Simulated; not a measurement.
**Simulated STM of Hf(0001)-c(4x2)-S, hcp site**

What would an STM show on Hf(0001)-c(4x2)-S, hcp site at several biases?

Method: plane-wave DFT, PBEsol, built-in PAW, in the first sound run; inputs show where later runs differ.

Report form: the programs' logs are mostly left out.

## 1. Set-up

The cell holds 17 atoms: 16 Hf and 1 S. Its edges and angles: a = 6.400 Å, b = 5.543 Å, c = 26.771 Å, α = 90.0°, β = 90.0°, γ = 90.0°. Vacuum lies along c.

## 2. Relaxing the slab

The structure is relaxed first, because levels and dipoles at a surface follow the positions of the outer atoms.

input.yaml reads:

```yaml
crystal:
  lattice:
    - [6.4, 0.0, 0.0]
    - [0.0, 5.5425625842, 0.0]
    - [0.0, 0.0, 26.7708153469]
  atoms:
    - { symbol: Hf, position: [0.0, 0.33333333, 0.317509941] }
    - { symbol: Hf, position: [0.25, 0.83333333, 0.317509941] }
    - { symbol: Hf, position: [0.5, 0.33333333, 0.317509941] }
    - { symbol: Hf, position: [0.75, 0.83333333, 0.317509941] }
    - { symbol: Hf, position: [0.0, 0.0, 0.412060666] }
    - { symbol: Hf, position: [0.25, 0.5, 0.412060666] }
    - { symbol: Hf, position: [0.5, 0.0, 0.412060666] }
    - { symbol: Hf, position: [0.75, 0.5, 0.412060666] }
    - { symbol: Hf, position: [0.0, 0.33333333, 0.506611391] }
    - { symbol: Hf, position: [0.25, 0.83333333, 0.506611391] }
    - { symbol: Hf, position: [0.5, 0.33333333, 0.506611391] }
    - { symbol: Hf, position: [0.75, 0.83333333, 0.506611391] }
    - { symbol: Hf, position: [0.0, 0.0, 0.601162116] }
    - { symbol: Hf, position: [0.25, 0.5, 0.601162116] }
    - { symbol: Hf, position: [0.5, 0.0, 0.601162116] }
    - { symbol: Hf, position: [0.75, 0.5, 0.601162116] }
    - { symbol: S, position: [0.5, 0.3333333333, 0.682490059] }
kpoints:
  mp_grid: { grid: [5, 5, 1] }
hamiltonian:
  xc: pbesol
scf:
  occupations: { method: fermi_dirac, width: 0.1 }
  convergence: { dr2_threshold: 1.0e-08 }
efield:
  axis: 3
  dipole_correction: true
  ramp_position: 0.97
  ramp_width: 0.06
relax:
  f_tol: 0.015
  max_steps: 90
  constraints: [{ sites: [0, 1, 2, 3, 4, 5, 6, 7] }]
output:
  write_potential: true
  write_density: true
  volumetric_format: npy
```

The run is started by

```bash
$ dft run input.yaml --threads 4 --pin off --max-ram 6144MiB --backend cpu --events-out ev --progress --plain --runs-dir out
```

Elapsed: 9.2 min, on 4 threads of Intel Xeon Platinum 8488C (Sapphire Rapids), shared host; peak memory 4.9 GiB.

Relaxation path:

| step | energy less that of the first step (eV) | largest force component (eV/Å) |
| --- | --- | --- |
| 1 | 0.0000 | 3.2308 |
| 2 | -0.7699 | 2.0352 |
| 3 | -1.0722 | 0.2554 |
| 4 | -1.1227 | 0.2072 |
| 5 | -1.1418 | 0.0842 |
| 6 | -1.1448 | 0.0445 |
| 7 | -1.1453 | 0.0127 |

The run keeps the 2 symmetry operations that it works with, so distortions that break them were not tested.

The atoms that moved most (Å):

| atom | dx | dy | dz | length |
| --- | --- | --- | --- | --- |
| S17 | 0.000 | -0.053 | -0.545 | 0.548 |
| Hf13 | 0.000 | -0.061 | -0.231 | 0.239 |
| Hf15 | 0.000 | 0.013 | -0.123 | 0.124 |
| Hf14 | 0.021 | 0.064 | -0.065 | 0.094 |
| Hf16 | -0.021 | 0.064 | -0.065 | 0.094 |
| Hf9 | 0.000 | 0.004 | 0.056 | 0.056 |
| Hf11 | 0.000 | 0.012 | 0.053 | 0.054 |
| Hf12 | -0.009 | -0.012 | -0.004 | 0.015 |

Final coordinates:

```cif
data_structure
_symmetry_space_group_name_H-M 'P 1'
_symmetry_Int_Tables_number 1
_cell_length_a 6.4000
_cell_length_b 5.5426
_cell_length_c 26.7708
_cell_angle_alpha 90.000
_cell_angle_beta 90.000
_cell_angle_gamma 90.000
_cell_volume 949.63
loop_
_atom_site_label
_atom_site_type_symbol
_atom_site_fract_x
_atom_site_fract_y
_atom_site_fract_z
_atom_site_occupancy
Hf1 Hf 0.00000 0.33333 0.31751 1
Hf2 Hf 0.25000 0.83333 0.31751 1
Hf3 Hf 0.50000 0.33333 0.31751 1
Hf4 Hf 0.75000 0.83333 0.31751 1
Hf5 Hf 0.00000 0.00000 0.41206 1
Hf6 Hf 0.25000 0.50000 0.41206 1
Hf7 Hf 0.50000 0.00000 0.41206 1
Hf8 Hf 0.75000 0.50000 0.41206 1
Hf9 Hf 0.00000 0.33400 0.50870 1
Hf10 Hf 0.25138 0.83123 0.50647 1
Hf11 Hf 0.50000 0.33542 0.50858 1
Hf12 Hf 0.74862 0.83123 0.50647 1
Hf13 Hf 0.00000 0.98904 0.59254 1
Hf14 Hf 0.25329 0.51150 0.59873 1
Hf15 Hf 0.50000 0.00239 0.59656 1
Hf16 Hf 0.74671 0.51150 0.59873 1
S17 S 0.50000 0.32370 0.66213 1
```

Numbers from this step:

```
energy at zero smearing        : -250447.8639 eV
work function, upper face      : 4.577 eV
work function, lower face      : 4.445 eV
dipole along the normal        : -0.02601 e·Å
step between the vacuum levels : 0.1327 eV
```

The relaxation took 7 steps and lowered the energy by 1.1 eV; the largest force on the free atoms ends at 0.013 eV/Å.

The work function of the upper face is 4.58 eV.

## 3. Band densities for the images

This step: plane-wave DFT, PBEsol, built-in PAW; Tersoff-Hamann images.

In the Tersoff-Hamann model the current follows the density of the states between the Fermi level and the bias, at the tip's place. That density is a faint tail, so the mesh is dense, empty bands are added and converged tightly, and narrow windows give the spectrum.

input.yaml reads:

```yaml
crystal:
  lattice:
    - [6.4, 0.0, 0.0]
    - [0.0, 5.5425625842, 0.0]
    - [0.0, 0.0, 26.7708153469]
  atoms:
    - { symbol: Hf, position: [0.0, 0.33333333, 0.317509941] }
    - { symbol: Hf, position: [0.25, 0.83333333, 0.317509941] }
    - { symbol: Hf, position: [0.5, 0.33333333, 0.317509941] }
    - { symbol: Hf, position: [0.75, 0.83333333, 0.317509941] }
    - { symbol: Hf, position: [0.0, 0.0, 0.412060666] }
    - { symbol: Hf, position: [0.25, 0.5, 0.412060666] }
    - { symbol: Hf, position: [0.5, 0.0, 0.412060666] }
    - { symbol: Hf, position: [0.75, 0.5, 0.412060666] }
    - { symbol: Hf, position: [0.0, 0.3340012617, 0.5087007843] }
    - { symbol: Hf, position: [0.2513784046, 0.8312331513, 0.5064726412] }
    - { symbol: Hf, position: [0.5, 0.3354244693, 0.5085831853] }
    - { symbol: Hf, position: [0.7486215954, 0.8312331513, 0.5064726412] }
    - { symbol: Hf, position: [0.0, -0.0109608052, 0.5925443402] }
    - { symbol: Hf, position: [0.2532934603, 0.5115025196, 0.5987272867] }
    - { symbol: Hf, position: [0.5, 0.0023867408, 0.5965590982] }
    - { symbol: Hf, position: [0.7467065397, 0.5115025196, 0.5987272867] }
    - { symbol: S, position: [0.5, 0.3236968577, 0.662131972] }
kpoints:
  mp_grid: { grid: [10, 12, 1] }
hamiltonian:
  xc: pbesol
scf:
  occupations: { method: fermi_dirac, width: 0.05 }
  convergence: { dr2_threshold: 1.0e-09 }
  n_extra_bands: 33
efield:
  axis: 3
  dipole_correction: true
  ramp_position: 0.97
  ramp_width: 0.06
output:
  band_densities:
    - { e_range: [-0.3, 0] }
    - { e_range: [-1.0, 0] }
    - { e_range: [-2.0, 0] }
    - { e_range: [0, 0.3] }
    - { e_range: [0, 1.0] }
    - { e_range: [0, 2.0] }
    - { e_range: [-2.0, -1.8] }
    - { e_range: [-1.8, -1.6] }
    - { e_range: [-1.6, -1.4] }
    - { e_range: [-1.4, -1.2] }
    - { e_range: [-1.2, -1.0] }
    - { e_range: [-1.0, -0.8] }
    - { e_range: [-0.8, -0.6] }
    - { e_range: [-0.6, -0.4] }
    - { e_range: [-0.4, -0.2] }
    - { e_range: [-0.2, 0.0] }
    - { e_range: [0.0, 0.2] }
    - { e_range: [0.2, 0.4] }
    - { e_range: [0.4, 0.6] }
    - { e_range: [0.6, 0.8] }
    - { e_range: [0.8, 1.0] }
    - { e_range: [1.0, 1.2] }
    - { e_range: [1.2, 1.4] }
    - { e_range: [1.4, 1.6] }
    - { e_range: [1.6, 1.8] }
    - { e_range: [1.8, 2.0] }
  band_residual_tolerance: 0.0001
  dos: { projected: true, e_range: [-5, 4] }
  write_potential: true
  write_density: true
  volumetric_format: npy
```

Run time: 14 min. Hardware: 4 threads; peak memory 5.3 GiB; 51 min of CPU time.

Numbers from this step:

| Property | Result |
| --- | --- |
| energy at zero smearing | -250447.8668 eV |
| work function, upper face | 4.567 eV |
| work function, lower face | 4.470 eV |
| dipole along the normal | -0.01893 e·Å |
| decay constant at -0.3 V | 1.247 Å⁻¹ |
| decay constant at -1 V | 1.273 Å⁻¹ |
| decay constant at -2 V | 1.312 Å⁻¹ |
| decay constant at +0.3 V | 1.217 Å⁻¹ |
| decay constant at +1 V | 1.156 Å⁻¹ |
| decay constant at +2 V | 1.090 Å⁻¹ |
| step between the vacuum levels | 0.09659 eV |

Tip height over the top atom over a1 and a2. Constant current at the density 2.174e-06 e/Å^3, sample bias +0.3 V.

Ten even steps from '_' (3.22 Å) to '@' (3.69 Å):
```
%%%%####**++++====================++****####%%
%%%%%%####****++==============++++**####%%%%%%
@@@@%%%%####**++++==------====++****##%%%%@@@@
@@@@@@%%%%##**++==----------==++**####%%@@@@@@
@@@@@@@@%%##**++==--::..::::--++**##%%%%@@@@@@
@@@@@@@@%%##**++==::..__....--==**##%%%%@@@@@@
@@@@@@@@%%##**++--::______..::==++**##%%@@@@@@
@@@@@@%%%%##**==--..______..::==++**##%%@@@@@@
@@@@@@%%##**++==--::......::--==++**##%%%%@@@@
@@@@%%%%##**++==--------------==++++**##%%%%@@
%%%%%%##**++++====================++**####%%%%
%%%%##****++======++++****++++======++**##%%%%
######**++======++++********++========++**####
####**++==------==++**####**++==------++****##
******++--::::--==++********++--::::--==++****
****++==--::..::--++******++==::....::==++****
****++==--::....--==++++++++--::....::==++****
****++++--::::::--====++++==--::..::--==++****
##****++==----::----========----::--==++******
######**++====----==========------==++****####
```
Columns: a1 from 0 to 0.978; rows upwards: a2 from 0 to 0.95.

Tip height over the top atom over a1 and a2. Constant current at the density 1.046e-05 e/Å^3, sample bias +1 V.

Values in Å, 12 rows by 16 columns, each cell a mean:
```
3.59 3.58 3.55 3.52 3.49 3.47 3.46 3.46 3.46 3.46 3.46 3.48 3.51 3.54 3.57 3.59
3.62 3.61 3.59 3.56 3.52 3.49 3.46 3.44 3.44 3.45 3.47 3.51 3.55 3.58 3.61 3.62
3.64 3.63 3.60 3.57 3.53 3.48 3.44 3.40 3.40 3.42 3.46 3.51 3.56 3.59 3.62 3.63
3.64 3.63 3.60 3.57 3.52 3.46 3.40 3.35 3.34 3.38 3.43 3.50 3.55 3.59 3.62 3.64
3.63 3.62 3.59 3.55 3.50 3.44 3.40 3.36 3.35 3.38 3.43 3.48 3.53 3.58 3.61 3.62
3.61 3.60 3.57 3.53 3.49 3.45 3.43 3.43 3.42 3.43 3.44 3.47 3.51 3.55 3.59 3.61
3.58 3.57 3.53 3.49 3.47 3.47 3.49 3.52 3.52 3.50 3.48 3.46 3.48 3.52 3.56 3.58
3.55 3.54 3.49 3.45 3.43 3.46 3.51 3.56 3.56 3.53 3.48 3.44 3.44 3.47 3.52 3.55
3.53 3.51 3.45 3.40 3.38 3.43 3.50 3.56 3.56 3.52 3.46 3.40 3.39 3.43 3.49 3.52
3.51 3.49 3.44 3.37 3.35 3.39 3.46 3.52 3.53 3.48 3.42 3.36 3.36 3.41 3.48 3.51
3.52 3.51 3.46 3.40 3.37 3.39 3.44 3.48 3.49 3.45 3.41 3.37 3.39 3.44 3.49 3.52
3.55 3.54 3.50 3.46 3.43 3.42 3.44 3.46 3.47 3.45 3.43 3.42 3.45 3.49 3.53 3.55
```
Columns: a1 from 0 to 0.978; rows upwards: a2 from 0 to 0.95.

Tip height over the top atom over a1 and a2. Constant current at the density 2.644e-05 e/Å^3, sample bias +2 V.

Ten even steps from '_' (3.33 Å) to '@' (3.65 Å):
```
####****++====----::::::::::------==++****####
%%%%####****++====------------==++++**######%%
%%%%%%%%##****++==----------==++++**####%%%%%%
@@@@@@%%%%##**++====--------==++**####%%%%@@@@
@@@@@@@@%%##**++==----::::--==++**##%%%%@@@@@@
@@@@@@@@%%##**++==--::::::--==++**##%%%%@@@@@@
@@@@@@@@%%##**++==--::..::::--++**##%%%%@@@@@@
@@@@@@@@%%##**++==--::::::::--++**##%%%%@@@@@@
@@@@@@%%%%##**++==----::::--====++**##%%@@@@@@
@@@@%%%%##****++======----======++**####%%%%@@
%%%%%%##****++++================++++**####%%%%
######****++======++++++++++========++**######
####**++====----==++++++++++====----==++****##
****++==----::::--==++++++====--::::--==++++**
++++==--::......::--========--::....::--==++++
++++==--::..____..::--------::..____..::--==++
++====--::________..::::::::..______..::--==++
++++==--::..______....::....________..--====++
++++++==--::........................::--==++++
****++++==--::::::::::::::::::::::--====++****
```
Columns: a1 from 0 to 0.978; rows upwards: a2 from 0 to 0.95.

Tip height over the top atom over a1 and a2. Constant current at the density 8.351e-06 e/Å^3, sample bias -2 V.

Ten even steps from '0' (3.09 Å) to '9' (3.92 Å):
```
11111112223333221111111
11111111111221111111111
22221111111111111112222
32222211111011111122222
33322221111111112222333
33333222222222222223333
33333333344444333333333
33333344555555544333333
33333445667776655443333
33334456778888766543333
33334567789998876543333
22234567899999876543322
22234567899999987543222
11123567899999987543211
00123467899999876542110
00012456789998876432100
00012345778888765421000
00001235667777654321000
00001123456665543210000
00001122344444332110000
```
Columns: a1 from 0 to 0.978; rows upwards: a2 from 0 to 0.95.

Density over a1 and a2. Constant height 3.5 Å over the top atom, sample bias +1 V.

Ten even steps from '_' (0.72 × 1e-5 e/Å³) to '@' (1.44 × 1e-5 e/Å³):
```
####****++==----------------------====++**####
%%%%####**++====----------------==++++**##%%%%
@@@@%%####**++==----::::::::--====++**##%%%%@@
@@@@@@%%##**++==--::::..::::--==++**##%%%%@@@@
@@@@@@%%##**++==--::........::--==**##%%@@@@@@
@@@@@@%%##**++--::..______..::--==++##%%@@@@@@
@@@@@@%%##**==--::..________..::==++**##%%@@@@
@@@@%%%%**++==--::..________..::--++**##%%@@@@
@@%%%%##**++==--::..........::::--==++**##%%@@
%%%%##**++==----::::::::::::::----==++**##%%%%
######**++==--------========--------==++**####
##****++==------==++******++==--------==++**##
****++==--::::::==++**####**==--::::::--==++**
++++==--::....::--++######**==::....::--==++++
++++==--..____..::==**####++--::..__..::--==++
++==--::..______::--++****==--..____..::--==++
++====::..______..--==++==--::..____..::--==++
++++==--::..____..::--====--::..____..::--==++
++++++==--::......::------::::......::--==++++
****++++==--::::::::--------::::::----==++****
```
Columns: a1 from 0 to 0.978; rows upwards: a2 from 0 to 0.95.

Table of local density of states 4 A over the top atom by energy, zero at the Fermi level; values in e/(Å³ eV):

| energy (eV) | mean over the cell | over S (atom 17) | over Hf (atom 13) |
| --- | --- | --- | --- |
| -1.90 | 5.9e-7 | 2.4e-6 | 7.3e-8 |
| -1.70 | 1.7e-6 | 6.8e-6 | 2.2e-7 |
| -1.50 | 1.0e-6 | 3.8e-6 | 1.8e-7 |
| -1.30 | 7.2e-7 | 2.5e-6 | 2.1e-7 |
| -1.10 | 8.7e-7 | 2.7e-6 | 4.4e-7 |
| -0.90 | 1.0e-6 | 3.1e-6 | 4.0e-7 |
| -0.70 | 1.4e-6 | 4.3e-6 | 4.7e-7 |
| -0.50 | 1.0e-6 | 2.6e-6 | 5.0e-7 |
| -0.30 | 1.3e-6 | 2.0e-6 | 1.3e-6 |
| -0.10 | 1.6e-6 | 2.8e-6 | 1.6e-6 |
| 0.10 | 2.3e-6 | 2.0e-6 | 2.9e-6 |
| 0.30 | 2.0e-6 | 2.0e-6 | 2.3e-6 |
| 0.50 | 3.1e-6 | 4.1e-6 | 3.7e-6 |
| 0.70 | 4.5e-6 | 5.4e-6 | 5.8e-6 |
| 0.90 | 4.5e-6 | 2.7e-6 | 4.8e-6 |
| 1.10 | 5.7e-6 | 3.5e-6 | 5.7e-6 |
| 1.30 | 6.2e-6 | 2.8e-6 | 7.0e-6 |
| 1.50 | 6.7e-6 | 4.3e-6 | 8.2e-6 |
| 1.70 | 4.8e-6 | 4.4e-6 | 5.9e-6 |
| 1.90 | 4.3e-6 | 5.4e-6 | 4.0e-6 |

States from -0.3 to 0 eV. The planar mean of the window's density by height over the top atom:

| height over the top atom (Å) | planar mean of the window's density (e/Å³) |
| --- | --- |
| 1.50 | 2.5e-4 |
| 1.75 | 1.3e-4 |
| 2.00 | 7.0e-5 |
| 2.25 | 3.7e-5 |
| 2.50 | 1.9e-5 |
| 2.75 | 1.0e-5 |
| 3.00 | 5.5e-6 |
| 3.25 | 2.9e-6 |
| 3.50 | 1.5e-6 |
| 3.75 | 8.3e-7 |
| 4.00 | 4.4e-7 |
| 4.25 | 2.4e-7 |
| 4.50 | 1.3e-7 |
| 4.75 | 6.9e-8 |
| 5.00 | 3.7e-8 |
| 5.25 | 2.0e-8 |
| 5.50 | 1.1e-8 |
| 5.75 | 6.0e-9 |
| 6.00 | 3.3e-9 |
| 6.25 | 1.8e-9 |
| 6.50 | 9.8e-10 |
| 6.75 | 5.4e-10 |
| 7.00 | 3.2e-10 |
| 7.25 | 2.3e-10 |

Projected DOS per atom over height of the atomic layer and energy from the Fermi level. Layers: Hf4 Hf4 Hf4 Hf4 S from below.

Ten even steps from '0' (0.07 states/eV) to '9' (4.03 states/eV), each cell a mean:
```
21110
21110
33220
12320
33440
43230
43240
42230
41120
21110
34430
22220
11110
11210
12211
11111
11112
01102
00004
00019
00003
00000
```
Columns: height of the atomic layer (Å) from 8.5 to 17.7 (not evenly spaced); rows upwards: energy from the Fermi level (eV) from -4.97 to 2.73.

Band density in the ca plane at fractional y = 0.324, with atoms of Hf and S within 0.2 Å of it.

Values in units of 1e-2 Å⁻³, 9 rows by 16 columns, each cell a mean:
```
2.8 0.7 1.1 1.6 1.7 2.0 1.0 1.4 0.9 0.2 0.0 0.0 0.0 0.0 0.0 0.0
1.7 0.9 1.2 1.0 1.0 0.9 1.0 1.7 0.9 0.2 0.0 0.0 0.0 0.0 0.0 0.0
1.6 1.0 1.2 1.0 0.9 0.8 1.2 1.3 0.7 0.2 0.0 0.0 0.0 0.0 0.0 0.0
2.6 0.8 1.2 1.5 1.5 1.9 1.6 0.8 0.5 0.9 0.2 0.0 0.0 0.0 0.0 0.0
3.0 0.8 1.2 1.8 2.2 2.8 1.9 0.7 0.3 1.2 0.3 0.0 0.0 0.0 0.0 0.0
2.3 0.8 1.2 1.4 1.2 1.4 1.5 0.9 0.6 0.6 0.1 0.0 0.0 0.0 0.0 0.0
1.5 1.0 1.2 0.9 0.8 0.7 1.1 1.5 0.8 0.2 0.0 0.0 0.0 0.0 0.0 0.0
1.9 0.8 1.2 1.2 1.2 1.1 1.0 1.7 0.9 0.2 0.0 0.0 0.0 0.0 0.0 0.0
2.9 0.7 1.1 1.7 1.8 2.4 1.1 1.3 0.9 0.2 0.0 0.0 0.0 0.0 0.0 0.0
```
Columns run along c (16.0 Å, from fractional 0.33 to 0.93 of the cell), rows up along a (6.4 Å). Atoms in or near the plane, at fractional coordinates: Hf at (0.51, 0.00), Hf at (0.51, 0.50), S at (0.66, 0.50).

Band density in the ca plane at fractional y = 0.324, with atoms of Hf and S within 0.2 Å of it.

Ten steps, logarithmic in the rise over the least value, from '0' (0.00 Å⁻³) to '9' (0.11 Å⁻³), each cell a mean:
```
99999999988899998778877654210000000000000000
98888898888889987778877654210000000000000000
88777888887788877778876543210000000000000000
77777888777777777778876543210000000000000000
87777888777778877788876543321000000000000000
88778888888888877788765555532100000000000000
99888888888899988888655677754210000000000000
99999999888899998887645667875310000000000000
99999999888999998887645646875310000000000000
99888998888899998887645777764210000000000000
98888888888889987888755666643100000000000000
87777888778788877788765554321100000000000000
77777888777777777778876543211000000000000000
87777888777778877778876543210000000000000000
98888888888888877778877653210000000000000000
99888999888899987778877654210000000000000000
99999999988999998778877654210000000000000000
```
Columns run along c (16.0 Å, from fractional 0.33 to 0.93 of the cell), rows up along a (6.4 Å). Atoms in or near the plane, at fractional coordinates: Hf at (0.51, 0.00), Hf at (0.51, 0.50), S at (0.66, 0.50).

[end of part 1 of 2]

[Logs are printed without paths, hosts, clocks, repeated set-up lines and the standing remarks that a program may print on its own settings, such as how far it seeks lower states.]

[Hosts, paths, dates, database ids (printed as entryN), source tags and the programs' standing remarks are cut or masked in the printed files.]
